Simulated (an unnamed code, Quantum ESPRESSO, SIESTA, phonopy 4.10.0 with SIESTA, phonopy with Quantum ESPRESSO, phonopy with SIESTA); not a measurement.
# RbH3Pb (Pm-3m): what a setting does to phonons from forces, part 2 of 3

Aim: how the phonons of RbH3Pb (Pm-3m) from displaced cells move with one setting, and at what cost.

Quantum ESPRESSO 7.5; DFT LDA, scalar-relativistic, plane waves, JTH PAW pseudopotentials (first level; the others are named where they enter).

So far, highest optical zone-centre mode (no LO-TO term) (cm⁻¹): step 5 (force constants by phonopy, Quantum ESPRESSO LDA (own cell)) 379.

The structure was built from a prototype and need not be the compound's stable phase.

**7. Force constants by phonopy, cutoff 600 Ry**

Level of this step: DFT LDA, numerical atomic orbitals (TZP), PseudoDojo norm-conserving pseudopotentials converted to PSML (phonopy 4.10.0 with SIESTA).

Input file phonons.py:

```python
import numpy as np
import phonopy

ph = phonopy.load('phonopy_disp.yaml', produce_fc=False, is_nac=False)
f = np.load('forces.npy')
ph.forces = f - f.mean(axis=1, keepdims=True)
ph.produce_force_constants()
ph.symmetrize_force_constants()
ph.run_qpoints([[0, 0, 0]])
print('THz', np.round(ph.qpoints.frequencies[0], 3))
ph.set_irreps([0, 0, 0], degeneracy_tolerance=0.05)
ph.show_irreps()
```

The run is started by

```console
$ python phonons.py
```

Log:

```text
THz [-28.265 -28.265 -28.265  -0.     -0.      0.      2.334   2.334   2.334
  11.255  11.255  11.255  13.997  13.997  13.997]

-------------------------------
  Irreducible representations
-------------------------------
q-point: [0. 0. 0.]
Point group: m-3m
Point group at q-point: m-3m

Original rotation matrices:

     1         2         3         4         5         6
 --------  --------  --------  --------  --------  --------
  1  0  0  -1  0  0   0 -1  0   0  1  0  -1  0  0   1  0  0
  0  1  0   0 -1  0   1  0  0  -1  0  0   0 -1  0   0  1  0
  0  0  1   0  0 -1   0  0  1   0  0 -1   0  0  1   0  0 -1

     7         8         9        10        11        12
 --------  --------  --------  --------  --------  --------
[...]
13        14        15        16        17        18
 --------  --------  --------  --------  --------  --------
[...]
37        38        39        40        41        42
[...]
43        44        45        46        47        48
[...]
Transformation matrix:

 1.000  0.000  0.000
[...]
C2        sgd       C3        S6        C4        S4
[...]
C3        S6        C2        sgd       C3        S6
[...]
C4        S4        C3        S6        C4        S4
[...]
C3        S6        C2        sgd       C3        S6
 --------  --------  --------  --------  --------  --------
[...]
C2        sgd       C3        S6        C4        S4
 --------  --------  --------  --------  --------  --------
[...]
0  0 -1   0  0  1   0  0 -1   0  0  1   0  0 -1   0  0  1
  0 -1  0   0  1  0  -1  0  0   1  0  0   0  1  0   0 -1  0

Character table:

  1 ( -28.265): T1u
    ( 3,   0.0) ( 3, 180.0) ( 1,   0.0) ( 1, 180.0) ( 1, 180.0) ( 1,   0.0)
    ( 1,   0.0) ( 1, 180.0) ( 1, 180.0) ( 1,   0.0) ( 1, 180.0) ( 1,   0.0)
    ( 1, 180.0) ( 1,   0.0) ( 1, 180.0) ( 1,   0.0) ( 0,   0.0) ( 0,   0.0)
[...]
4 (  -0.000): T1u
[...]
7 (   2.334): T1u
[...]
10 (  11.255): T2u
[...]
13 (  13.997): T1u
[...]
( 0,   0.0) ( 0,   0.0) ( 1, 180.0) ( 1,   0.0) ( 0,   0.0) ( 0,   0.0)
    ( 1, 180.0) ( 1,   0.0) ( 0,   0.0) ( 0,   0.0) ( 1,   0.0) ( 1, 180.0)
```

The highest optical mode goes from 379 cm⁻¹ in the first run to 467 cm⁻¹ in the same cell.

**8. Side by side: Quantum ESPRESSO LDA JTH PAW 40 (own cell) and SIESTA LDA TZP, grid 600 Ry**

Both runs label their modes, so like is set beside like.

Numbers from this step:

| Item | Value |
| --- | --- |
| root-mean-square difference | 335.4 cm⁻¹ |
| largest difference | 604.6 cm⁻¹ |

Optical modes, paired by symmetry label. Frequencies side by side, by row:

```csv
q (reciprocal lattice),mode,Quantum ESPRESSO LDA JTH PAW 40 (own cell) (cm⁻¹),"SIESTA LDA TZP, grid 600 Ry (cm⁻¹)"
0 0 0,1,-1219,-942.8
0 0 0,2,-1219,-942.8
0 0 0,3,-1219,-942.8
0 0 0,4,-229.1,375.4
0 0 0,5,-229.1,375.4
0 0 0,6,-229.1,375.4
0 0 0,10,62.73,77.84
0 0 0,11,62.73,77.84
0 0 0,12,62.73,77.84
0 0 0,13,378.9,466.9
0 0 0,14,378.9,466.9
0 0 0,15,378.9,466.9
```

The largest difference on the solved modes is 604.6 cm⁻¹, 50 % of the first level's largest frequency in size, on a mode that goes from 229i to 375 cm⁻¹.

**9. Displaced cells, cutoff 80 Ry**

Input file forces.py:

```python
import os
import numpy as np
from ase.io import read, write
from ase.units import Rydberg
from ase.calculators.siesta import Siesta
from ase.calculators.siesta.parameters import Species
from glob import glob

def calculator(label):
    return Siesta(label='siesta', directory=label, command='mpirun -n 2 siesta < PREFIX.fdf > PREFIX.out', xc='PW92', basis_set='TZP',
                  energy_shift=0.005 * Rydberg, mesh_cutoff=80 * Rydberg, spin='non-polarized', pseudo_path=os.path.abspath('pseudo'), symlink_pseudos=True,
                  species=[Species(symbol=e, basis_set='TZP', pseudopotential=e + '.psml') for e in ['Rb', 'Pb', 'H']],
                  fdf_arguments={'kgrid.MonkhorstPack': ['6 0 0 0.0', '0 6 0 0.0', '0 0 6 0.0'], 'SCF.DM.Tolerance': 1e-6, 'MaxSCFIterations': 200, 'SCF.MustConverge': True,
                                 'ElectronicTemperature': '0.01 eV', 'SCF.Mixer.Weight': 0.2, 'SCF.Mixer.History': 8, 'Diag.ParallelOverK': True})

forces = []
for name in sorted(glob('POSCAR-*')):
    atoms = read(name, format='vasp')
    atoms.calc = calculator(name.replace('POSCAR', 'disp'))
    forces.append(atoms.get_forces())
    print(name, 'energy', round(atoms.get_potential_energy(), 6), 'eV  largest force', round(float(abs(forces[-1]).max()), 5), 'eV/A', flush=True)
np.save('forces.npy', np.array(forces))
```

Input file POSCAR:

```
Rb Pb H 
 1.0000000000000000
     4.4524518000000022    0.0000000000000000    0.0000000000000000
     0.0000000000000000    4.4524518000000022    0.0000000000000000
     0.0000000000000000    0.0000000000000000    4.4524518000000022
 Rb  Pb  H  
   1   1   3
Direct
  0.0000000000000000  0.0000000000000000  0.0000000000000000
  0.5000000000000000  0.5000000000000000  0.5000000000000000
  0.5000000000000000  0.5000000000000000  0.0000000000000000
  0.5000000000000000  0.0000000000000000  0.5000000000000000
  0.0000000000000000  0.5000000000000000  0.5000000000000000
```

Input file displace.py:

```python
import phonopy
from phonopy.interface.calculator import read_crystal_structure, write_supercells_with_displacements

cell, info = read_crystal_structure('POSCAR', interface_mode='vasp')
ph = phonopy.Phonopy(cell, supercell_matrix=[1, 1, 1], primitive_matrix='P')
ph.generate_displacements(distance=0.02)
write_supercells_with_displacements('vasp', ph.supercell, ph.supercells_with_displacements)
ph.save('phonopy_disp.yaml')
print(len(ph.supercells_with_displacements), 'displaced supercells of', len(ph.supercell), 'atoms')
```

The run is started by

```console
$ python displace.py
$ python forces.py
```

Log:

```text
POSCAR-001 energy -2695.164561 eV  largest force 0.02829 eV/A
POSCAR-002 energy -2695.164432 eV  largest force 0.039 eV/A
POSCAR-003 energy -2695.165006 eV  largest force 0.03789 eV/A
```

The largest force components lie between 0.028 and 0.039 eV/Å. The forces don't sum to zero: up to 0.0061 eV/Å is left over, a ripple of the grid that the frequencies inherit.

**10. Force constants by phonopy, cutoff 80 Ry**

phonons.py is that of step 7.

The run is started by

```console
$ python phonons.py
```

Log:

```text
THz [-26.395 -26.395 -26.395  -0.     -0.      0.      2.358   2.358   2.358
  13.547  13.547  13.547  14.9    14.9    14.9  ]

-------------------------------
  Irreducible representations
-------------------------------
q-point: [0. 0. 0.]
Point group: m-3m
Point group at q-point: m-3m

Original rotation matrices:

     1         2         3         4         5         6
 --------  --------  --------  --------  --------  --------
  1  0  0  -1  0  0   0 -1  0   0  1  0  -1  0  0   1  0  0
  0  1  0   0 -1  0   1  0  0  -1  0  0   0 -1  0   0  1  0
  0  0  1   0  0 -1   0  0  1   0  0 -1   0  0  1   0  0 -1

     7         8         9        10        11        12
 --------  --------  --------  --------  --------  --------
[...]
13        14        15        16        17        18
 --------  --------  --------  --------  --------  --------
[...]
37        38        39        40        41        42
[...]
43        44        45        46        47        48
[...]
Transformation matrix:

 1.000  0.000  0.000
[...]
C2        sgd       C3        S6        C4        S4
[...]
C3        S6        C2        sgd       C3        S6
[...]
C4        S4        C3        S6        C4        S4
[...]
C3        S6        C2        sgd       C3        S6
 --------  --------  --------  --------  --------  --------
[...]
C2        sgd       C3        S6        C4        S4
 --------  --------  --------  --------  --------  --------
[...]
0  0 -1   0  0  1   0  0 -1   0  0  1   0  0 -1   0  0  1
  0 -1  0   0  1  0  -1  0  0   1  0  0   0  1  0   0 -1  0

Character table:

  1 ( -26.395): T1u
    ( 3,   0.0) ( 3, 180.0) ( 1,   0.0) ( 1, 180.0) ( 1, 180.0) ( 1,   0.0)
    ( 1,   0.0) ( 1, 180.0) ( 1, 180.0) ( 1,   0.0) ( 1, 180.0) ( 1,   0.0)
    ( 1, 180.0) ( 1,   0.0) ( 1, 180.0) ( 1,   0.0) ( 0,   0.0) ( 0,   0.0)
[...]
4 (  -0.000): T1u
[...]
7 (   2.358): T1u
[...]
10 (  13.547): T2u
[...]
13 (  14.900): T1u
[...]
( 0,   0.0) ( 0,   0.0) ( 1, 180.0) ( 1,   0.0) ( 0,   0.0) ( 0,   0.0)
    ( 1, 180.0) ( 1,   0.0) ( 0,   0.0) ( 0,   0.0) ( 1,   0.0) ( 1, 180.0)
```

The highest optical mode goes from 379 cm⁻¹ in the first run to 497 cm⁻¹ in the same cell.

**11. The two compared: Quantum ESPRESSO LDA JTH PAW 40 (own cell) and SIESTA LDA TZP, grid 80 Ry**

Worked out from the results:

```
root-mean-square difference : 385.0 cm⁻¹
largest difference          : 681.0 cm⁻¹
```

Optical modes, paired by symmetry label. Frequencies side by side, by row:

```csv
q (reciprocal lattice),mode,Quantum ESPRESSO LDA JTH PAW 40 (own cell) (cm⁻¹),"SIESTA LDA TZP, grid 80 Ry (cm⁻¹)"
0 0 0,1,-1219,-880.4
0 0 0,2,-1219,-880.4
0 0 0,3,-1219,-880.4
0 0 0,4,-229.1,451.9
0 0 0,5,-229.1,451.9
0 0 0,6,-229.1,451.9
0 0 0,10,62.73,78.66
0 0 0,11,62.73,78.66
0 0 0,12,62.73,78.66
0 0 0,13,378.9,497
0 0 0,14,378.9,497
0 0 0,15,378.9,497
```

The largest difference on the solved modes is 681.0 cm⁻¹, 56 % of the first level's largest frequency in size, on a mode that goes from 229i to 452 cm⁻¹.

**12. Displaced cells, cutoff 150 Ry**

Edit forces.py of step 9 so:

```diff
@@ -10,3 +10,3 @@
     return Siesta(label='siesta', directory=label, command='mpirun -n 2 siesta < PREFIX.fdf > PREFIX.out', xc='PW92', basis_set='TZP',
-                  energy_shift=0.005 * Rydberg, mesh_cutoff=80 * Rydberg, spin='non-polarized', pseudo_path=os.path.abspath('pseudo'), symlink_pseudos=True,
+                  energy_shift=0.005 * Rydberg, mesh_cutoff=150 * Rydberg, spin='non-polarized', pseudo_path=os.path.abspath('pseudo'), symlink_pseudos=True,
                   species=[Species(symbol=e, basis_set='TZP', pseudopotential=e + '.psml') for e in ['Rb', 'Pb', 'H']],
```

POSCAR is that of step 9.

displace.py is that of step 9.

The run is started by

```console
$ python displace.py
$ python forces.py
```

Log:

```text
POSCAR-001 energy -2695.161058 eV  largest force 0.02845 eV/A
POSCAR-002 energy -2695.161006 eV  largest force 0.03452 eV/A
POSCAR-003 energy -2695.161559 eV  largest force 0.04282 eV/A
```

The largest force components lie between 0.028 and 0.043 eV/Å.

**13. Force constants by phonopy, cutoff 150 Ry**

phonons.py is that of step 10.

The run is started by

```console
$ python phonons.py
```

Log:

```text
THz [-27.788 -27.788 -27.788  -0.     -0.      0.      2.351   2.351   2.351
  11.524  11.524  11.524  14.07   14.07   14.07 ]

-------------------------------
  Irreducible representations
-------------------------------
q-point: [0. 0. 0.]
Point group: m-3m
Point group at q-point: m-3m

Original rotation matrices:

     1         2         3         4         5         6
 --------  --------  --------  --------  --------  --------
  1  0  0  -1  0  0   0 -1  0   0  1  0  -1  0  0   1  0  0
  0  1  0   0 -1  0   1  0  0  -1  0  0   0 -1  0   0  1  0
  0  0  1   0  0 -1   0  0  1   0  0 -1   0  0  1   0  0 -1

     7         8         9        10        11        12
 --------  --------  --------  --------  --------  --------
[...]
13        14        15        16        17        18
 --------  --------  --------  --------  --------  --------
[...]
37        38        39        40        41        42
[...]
43        44        45        46        47        48
[...]
Transformation matrix:

 1.000  0.000  0.000
[...]
C2        sgd       C3        S6        C4        S4
[...]
C3        S6        C2        sgd       C3        S6
[...]
C4        S4        C3        S6        C4        S4
[...]
C3        S6        C2        sgd       C3        S6
 --------  --------  --------  --------  --------  --------
[...]
C2        sgd       C3        S6        C4        S4
 --------  --------  --------  --------  --------  --------
[...]
0  0 -1   0  0  1   0  0 -1   0  0  1   0  0 -1   0  0  1
  0 -1  0   0  1  0  -1  0  0   1  0  0   0  1  0   0 -1  0

Character table:

  1 ( -27.788): T1u
    ( 3,   0.0) ( 3, 180.0) ( 1,   0.0) ( 1, 180.0) ( 1, 180.0) ( 1,   0.0)
    ( 1,   0.0) ( 1, 180.0) ( 1, 180.0) ( 1,   0.0) ( 1, 180.0) ( 1,   0.0)
    ( 1, 180.0) ( 1,   0.0) ( 1, 180.0) ( 1,   0.0) ( 0,   0.0) ( 0,   0.0)
[...]
4 (  -0.000): T1u
[...]
7 (   2.351): T1u
[...]
10 (  11.524): T2u
[...]
13 (  14.070): T1u
[...]
( 0,   0.0) ( 0,   0.0) ( 1, 180.0) ( 1,   0.0) ( 0,   0.0) ( 0,   0.0)
    ( 1, 180.0) ( 1,   0.0) ( 0,   0.0) ( 0,   0.0) ( 1,   0.0) ( 1, 180.0)
```

The highest optical mode goes from 379 cm⁻¹ in the first run to 469 cm⁻¹ in the same cell.

**14. The two compared: Quantum ESPRESSO LDA JTH PAW 40 (own cell) and SIESTA LDA TZP, grid 150 Ry**

Worked out from the results:

```
root-mean-square difference : 342.9 cm⁻¹
largest difference          : 613.5 cm⁻¹
```

Optical modes, paired by symmetry label. Frequencies side by side, by row:

```csv
q (reciprocal lattice),mode,Quantum ESPRESSO LDA JTH PAW 40 (own cell) (cm⁻¹),"SIESTA LDA TZP, grid 150 Ry (cm⁻¹)"
0 0 0,1,-1219,-926.9
0 0 0,2,-1219,-926.9
0 0 0,3,-1219,-926.9
0 0 0,4,-229.1,384.4
0 0 0,5,-229.1,384.4
0 0 0,6,-229.1,384.4
0 0 0,10,62.73,78.41
0 0 0,11,62.73,78.41
0 0 0,12,62.73,78.41
0 0 0,13,378.9,469.3
0 0 0,14,378.9,469.3
0 0 0,15,378.9,469.3
```

The largest difference on the solved modes is 613.5 cm⁻¹, 50 % of the first level's largest frequency in size, on a mode that goes from 229i to 384 cm⁻¹.

**15. Forces on displaced atoms, cutoff 250 Ry**

Edit forces.py of step 12 so:

```diff
@@ -10,3 +10,3 @@
     return Siesta(label='siesta', directory=label, command='mpirun -n 2 siesta < PREFIX.fdf > PREFIX.out', xc='PW92', basis_set='TZP',
-                  energy_shift=0.005 * Rydberg, mesh_cutoff=150 * Rydberg, spin='non-polarized', pseudo_path=os.path.abspath('pseudo'), symlink_pseudos=True,
+                  energy_shift=0.005 * Rydberg, mesh_cutoff=250 * Rydberg, spin='non-polarized', pseudo_path=os.path.abspath('pseudo'), symlink_pseudos=True,
                   species=[Species(symbol=e, basis_set='TZP', pseudopotential=e + '.psml') for e in ['Rb', 'Pb', 'H']],
```

POSCAR is that of step 12.

displace.py is that of step 12.

The run is started by

```console
$ python displace.py
$ python forces.py
```

Log:

```text
POSCAR-001 energy -2695.160856 eV  largest force 0.02838 eV/A
POSCAR-002 energy -2695.160814 eV  largest force 0.03505 eV/A
POSCAR-003 energy -2695.161394 eV  largest force 0.04581 eV/A
```

The largest force components lie between 0.028 and 0.046 eV/Å.

**16. From forces to phonons, cutoff 250 Ry**

phonons.py is that of step 13.

The run is started by

```console
$ python phonons.py
```

Log:

```text
THz [-28.454 -28.454 -28.454  -0.     -0.      0.      2.346   2.346   2.346
  11.33   11.33   11.33   14.023  14.023  14.023]

-------------------------------
  Irreducible representations
-------------------------------
q-point: [0. 0. 0.]
Point group: m-3m
Point group at q-point: m-3m

Original rotation matrices:

     1         2         3         4         5         6
 --------  --------  --------  --------  --------  --------
  1  0  0  -1  0  0   0 -1  0   0  1  0  -1  0  0   1  0  0
  0  1  0   0 -1  0   1  0  0  -1  0  0   0 -1  0   0  1  0
  0  0  1   0  0 -1   0  0  1   0  0 -1   0  0  1   0  0 -1

     7         8         9        10        11        12
 --------  --------  --------  --------  --------  --------
[...]
13        14        15        16        17        18
 --------  --------  --------  --------  --------  --------
[...]
37        38        39        40        41        42
[...]
43        44        45        46        47        48
[...]
Transformation matrix:

 1.000  0.000  0.000
[...]
C2        sgd       C3        S6        C4        S4
[...]
C3        S6        C2        sgd       C3        S6
[...]
C4        S4        C3        S6        C4        S4
[...]
C3        S6        C2        sgd       C3        S6
 --------  --------  --------  --------  --------  --------
[...]
C2        sgd       C3        S6        C4        S4
 --------  --------  --------  --------  --------  --------
[...]
0  0 -1   0  0  1   0  0 -1   0  0  1   0  0 -1   0  0  1
  0 -1  0   0  1  0  -1  0  0   1  0  0   0  1  0   0 -1  0

Character table:

  1 ( -28.454): T1u
    ( 3,   0.0) ( 3, 180.0) ( 1,   0.0) ( 1, 180.0) ( 1, 180.0) ( 1,   0.0)
    ( 1,   0.0) ( 1, 180.0) ( 1, 180.0) ( 1,   0.0) ( 1, 180.0) ( 1,   0.0)
    ( 1, 180.0) ( 1,   0.0) ( 1, 180.0) ( 1,   0.0) ( 0,   0.0) ( 0,   0.0)
[...]
4 (  -0.000): T1u
[...]
7 (   2.346): T1u
[...]
10 (  11.330): T2u
[...]
13 (  14.023): T1u
[...]
( 0,   0.0) ( 0,   0.0) ( 1, 180.0) ( 1,   0.0) ( 0,   0.0) ( 0,   0.0)
    ( 1, 180.0) ( 1,   0.0) ( 0,   0.0) ( 0,   0.0) ( 1,   0.0) ( 1, 180.0)
```

The highest optical mode goes from 379 cm⁻¹ in the first run to 468 cm⁻¹ in the same cell.

**17. The two compared: Quantum ESPRESSO LDA JTH PAW 40 (own cell) and SIESTA LDA TZP, grid 250 Ry**

Numbers from this step:

| Item | Value |
| --- | --- |
| root-mean-square difference | 335.3 cm⁻¹ |
| largest difference | 607.0 cm⁻¹ |

Optical modes, paired by symmetry label. Frequencies side by side, by row:

```csv
q (reciprocal lattice),mode,Quantum ESPRESSO LDA JTH PAW 40 (own cell) (cm⁻¹),"SIESTA LDA TZP, grid 250 Ry (cm⁻¹)"
0 0 0,1,-1219,-949.1
0 0 0,2,-1219,-949.1
0 0 0,3,-1219,-949.1
0 0 0,4,-229.1,377.9
0 0 0,5,-229.1,377.9
0 0 0,6,-229.1,377.9
0 0 0,10,62.73,78.25
0 0 0,11,62.73,78.25
0 0 0,12,62.73,78.25
0 0 0,13,378.9,467.8
0 0 0,14,378.9,467.8
0 0 0,15,378.9,467.8
```

The largest difference on the solved modes is 607.0 cm⁻¹, 50 % of the first level's largest frequency in size, on a mode that goes from 229i to 378 cm⁻¹.

(Part 2 of 3 ends here.)

[Host names and launcher messages were left out of these logs when they were recorded.]

[Logs are printed without paths, hosts, clocks, repeated set-up lines and the standing remarks that a program may print on its own settings, such as how far it seeks lower states.]

[Hosts, paths, dates, database ids (printed as entryN), source tags and the programs' standing remarks are cut or masked in the printed files.]
